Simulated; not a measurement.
# Ti2CO2/Ti2CO2 (MXene multilayer): the gap up the ladder of methods, part 2 of 2

What gap does each level of theory give for Ti2CO2/Ti2CO2 (MXene multilayer), and in what time?

Density functionals, hybrids and G0W0, plane waves, PAW. Known limits of the many-body steps: finite bands, screening cutoff and k mesh; no spin-orbit coupling in G0W0; screening cutoff under 40 eV in some runs.

So far. Step 4 (HSE06 on the 9×9×1 mesh): Over mesh and listed points the gap is 0.902 eV, from k = Γ to k = (0.500, 0.000, 0.000). The least direct gap found is 1.468 eV, at k = Γ. On the 9×9×1 mesh alone the same run gives 0.925 eV, so that mesh misses an edge of HSE06: 0.925 − 0.902 = +0.023 eV. HSE06 against PBE: 0.902 − 0.188 = +0.714 eV. The runs also differ in occupations, so how much of this comes from the functional alone is not known. The program's warnings for this run: metallic iterate.

In doubt: masses and optical values from hybrid runs of this build are listed as unsure (step 6), which bears on the screening that GW takes from such a start.

### 6. G0W0@HSE06, 9×9×1 mesh, 221 empty bands, screening to 42 eV, PAW set soft_1 files

This step: G0W0 on HSE06, plane waves, PAW; PAW set soft_1.

input.yaml

```yaml
crystal:
  lattice:
    - [3.0123399061, 0.0, 0.0]
    - [-1.506169953, 2.6087628835, 0.0]
    - [0.0, 0.0, 45.7]
  atoms:
    - { symbol: C, position: [0.0, 0.0, 0.4251044445] }
    - { symbol: Ti, position: [0.3333333333, 0.6666666667, 0.4535659011] }
    - { symbol: Ti, position: [0.6666666667, 0.3333333333, 0.3966586647] }
    - { symbol: O, position: [0.6666666667, 0.3333333333, 0.4733208238] }
    - { symbol: O, position: [0.3333333333, 0.6666666667, 0.3766776185] }
    - { symbol: C, position: [0.0, 0.0, 0.5748955555] }
    - { symbol: Ti, position: [0.3333333333, 0.6666666667, 0.6033413353] }
    - { symbol: Ti, position: [0.6666666667, 0.3333333333, 0.5464340989] }
    - { symbol: O, position: [0.6666666667, 0.3333333333, 0.6233223815] }
    - { symbol: O, position: [0.3333333333, 0.6666666667, 0.5266791762] }
  periodic: [true, true, false]
kpoints:
  mp_grid: { grid: [9, 9, 1] }
hamiltonian:
  xc: hse06
  pseudopotentials: { kind: paw, paw: { folder: soft_1 } }
scf:
  occupations: { method: fixed }
gw:
  n_empty_bands: 221
  ecut_chi: 42
  qp_bands: [v3, c3]
  qp_kpoints: band_edges
  screening: { model: contour_deformation }
```

Launch:

```
> dft run input.yaml --threads 3 --pin off --max-ram 92160MiB --backend cuda --events-out ev --progress --plain --runs-dir out --devices 1 --max-vram 13GiB
```

Numbers of over 12 decimals in the logs are rounded to 6 here.

Output:

```text
GPUs: using 1 of 1 available (devices: 1).
[...]
GPU FFT provider: cuFFT
GPU libraries: cuBLAS 13.8.2, cuFFT 12.4.0, cuSOLVER 12.3.4
Crystal: 10 atoms, lattice volume = 359.133 Å³
Basis set: ecut = 420 eV, 6801 PW (Γ)
Bands: 50, of which v1, the nominal top of the filled ones, is band 40 counted from 1 (39 counted from 0)
Symmetry: 12 space group operations
[...]
k-points: 12 of 81
[...]
1    38     -7.4186   -20.7475     2.6300   -18.7788  0.7525    -6.7666    -6.7574  root
     1    39     -7.0739   -18.8151     1.2385   -18.3013  0.7539    -6.3586    -6.3491  root
[...]
10    40     -9.2507   -21.5173     3.2011   -19.0240  0.7332    -8.5560    -8.5429  root
    10    41     -4.4725   -12.8257    -5.4961   -19.2858  0.7262    -3.4626    -3.5084  root
    10    42     -4.4011   -12.9893    -5.5351   -19.4994  0.7240    -3.3768    -3.4261  root
    10    43     -3.7374   -12.8510    -6.2381   -20.0623  0.7097    -2.7155    -2.7642  root
[key lines of the parts left out:]
Free energy (F): -12778.427168 eV
Fermi energy:    -6.382981 eV
```

Run time: 4.2 min. Hardware: 1 × NVIDIA H100 80GB HBM3 (shared by 6 runs) with 3 threads of AMD EPYC 7R13 (Zen 3), shared host; peak memory 3.1 GiB; 5.8 min of CPU time.

This step gave:

- bands summed: 261
- plane waves in the screening matrix: 247
- G0W0 gap over the corrected points: 1.085 eV
- k of the valence top: 0, 0, 0
- k of the conduction bottom: 0, 0.4444, 0
- starting gap on the mesh: 0.9254 eV
- Z at the valence top: 0.7606
- Z at the conduction bottom: 0.7460
- least direct G0W0 gap over the corrected points: 1.781 eV

Over 8 of 12 irreducible mesh points the G0W0 gap is 1.085 eV, from k = Γ to k = (0.000, 0.444, 0.000). The HSE06 gap of this run on the mesh is 0.925 eV. The two states that bound the G0W0 gap lie that far apart at the start, so the correction of the gap is 1.085 − 0.925 = +0.160 eV. G0W0@HSE06 against G0W0@PBE with 517 bands: 1.085 − 0.999 = +0.086 eV. The runs also differ in empty bands (477 and 221) and screening cutoff (eV) (70.0 and 42), so how much of this comes from the start alone is not known. The program doubts an edge level of G0W0@PBE with 517 bands (9×9×1, soft_1 PAW). The program's warnings for this run: metallic iterate.

### 7. The ladder

Each gap is the least one over the points named; times are wall times on shared hosts, not benchmarks. A G0W0 time includes the run's own self-consistent start. Runs with listed points see these and the mesh alone, so an edge that moves elsewhere is missed. Rows marked * are further runs, not shown as steps, whose inputs differ from the G0W0 step on the same start in the columns given; solver thresholds can differ too. Rows marked ? have an edge level that the program doubts.

```tsv
level	mesh	files, cutoff	bands summed, screening	points	gap (eV)	valence top	conduction bottom	least direct gap (eV)	time
PBE	9×9×1	soft_1 PAW, 420 eV	-	mesh and path	0.188	Γ	(0.500, 0.000, 0.000)	0.641	7.4 s
PBE+SOC	9×9×1	soft_1 PAW, 420 eV	-	mesh and listed points	0.180	Γ	(0.500, 0.000, 0.000)	0.632	14 s
HSE06	9×9×1	soft_1 PAW, 420 eV	-	mesh and listed points	0.902	Γ	(0.500, 0.000, 0.000)	1.468	51 s
G0W0@PBE*?	9×9×1	soft_1 PAW, 420 eV	231, 38 eV	10 of 12 irreducible mesh points	0.950	Γ	(0.000, 0.444, 0.000)	1.590	36 s
G0W0@PBE?	9×9×1	soft_1 PAW, 420 eV	517, 70 eV	10 of 12 irreducible mesh points	0.999	Γ	(0.000, 0.444, 0.000)	1.521	72 s
G0W0@HSE06	9×9×1	soft_1 PAW, 420 eV	261, 42 eV	8 of 12 irreducible mesh points	1.085	Γ	(0.000, 0.444, 0.000)	1.781	4.2 min
```

### 8. Results

```json
{"PBE, over mesh and path": "0.188 eV", "PBE+SOC, over mesh and listed points": "0.180 eV", "HSE06, over mesh and listed points": "0.902 eV", "G0W0@PBE (517 bands, 9×9×1), over 10 of 12 irreducible mesh points": "0.999 eV", "G0W0@HSE06, over 8 of 12 irreducible mesh points": "1.085 eV", "known limits": "finite bands, screening cutoff and k mesh; no spin-orbit coupling in G0W0; screening cutoff under 40 eV in some runs"}
```

In words: The rows run from 0.180 eV (PBE+SOC) to 1.085 eV (G0W0@HSE06). They differ in bands and screening cutoff of G0W0 and the points over which the gap was sought as well as in level, so only pairs that share these are like for like. PBE+SOC against PBE: 0.180 − 0.188 = −0.008 eV, with the same mesh, set of files (read in its fully relativistic form for the spin-orbit run) and cutoff, and both edges at the same k points. The spin-orbit run sees mesh and listed points alone, so its gap is an upper bound: the coupling can move an edge off these points, and the change over the zone, its sign included where it is small, is not known. G0W0@PBE (517 bands, 9×9×1) moves the gap of its own start on the mesh by 0.999 − 0.207 = +0.792 eV, between the same two levels. Over mesh and path, PBE puts the conduction bottom at k = (0.500, 0.000, 0.000), where no G0W0 correction was computed. The G0W0 gap over the whole zone is therefore not known from this run; at its settings it can only be equal to or under the 0.999 eV found, and no correction is carried over from another point. For the start itself the gap is 0.188 eV over mesh and path and 0.207 eV on the mesh of the G0W0 run, in runs that differ in occupations. G0W0@HSE06 moves the gap of its own start on the mesh by 1.085 − 0.925 = +0.160 eV, between the same two levels. Over mesh and listed points, HSE06 puts the conduction bottom at k = (0.500, 0.000, 0.000), where no G0W0 correction was computed. The G0W0 gap over the whole zone is therefore not known from this run; at its settings it can only be equal to or under the 1.085 eV found, and no correction is carried over from another point. For the start itself the gap is 0.902 eV over mesh and listed points and 0.925 eV on the mesh of the G0W0 run. What spin-orbit coupling does to the G0W0 levels was not computed, so no sum with the G0W0 gap is formed. For G0W0@PBE: from 231 bands and 38 eV to 517 bands and 70 eV the gap moves by 0.999 − 0.950 = +0.049 eV; bands and screening cutoff rise together, so their parts are not told apart. Two runs can't test a law of convergence, so the limit is not known. The other G0W0 rows are shown at one basis each (261 bands), so their distance from the limit is not known here. For G0W0@PBE (517 bands, 9×9×1): the program's warnings for this run: metallic iterate. The program marks 12 of the 60 corrected levels as in doubt (energies apart, Σc rises), among them the conduction bottom. For G0W0@HSE06: the program's warnings for this run: metallic iterate. For the further run with 231 bands on the 9×9×1 mesh, the program warns: metallic iterate. The G0W0 runs are scalar-relativistic. No pair of G0W0 runs that differ in the mesh alone is shown (9×9×1 is a supercell whose nearest images lie 27 Å apart), so the error from the mesh is not known here. G0W0 is shown with one set of atomic data (soft_1 PAW), so the error from the files is not known here. A screening cutoff under 40 eV is crude: G0W0@PBE with 231 bands at 38 eV.

[Paths, hosts, dates, memory and timing lines, banners, echoed tables and standing remarks are left out of the program output.]

[Logs are printed without paths, hosts, clocks, repeated set-up lines and the standing remarks that a program may print on its own settings, such as how far it seeks lower states.]

[Runs of the session that timed out or met a known fault of the program may be left out.]

[Cells called generated may have been cut or substituted from an entry of the Crystallography Open Database or the Materials Project.]

[Hosts, paths, dates, database ids (printed as entryN), source tags and the programs' standing remarks are cut or masked in the printed files.]
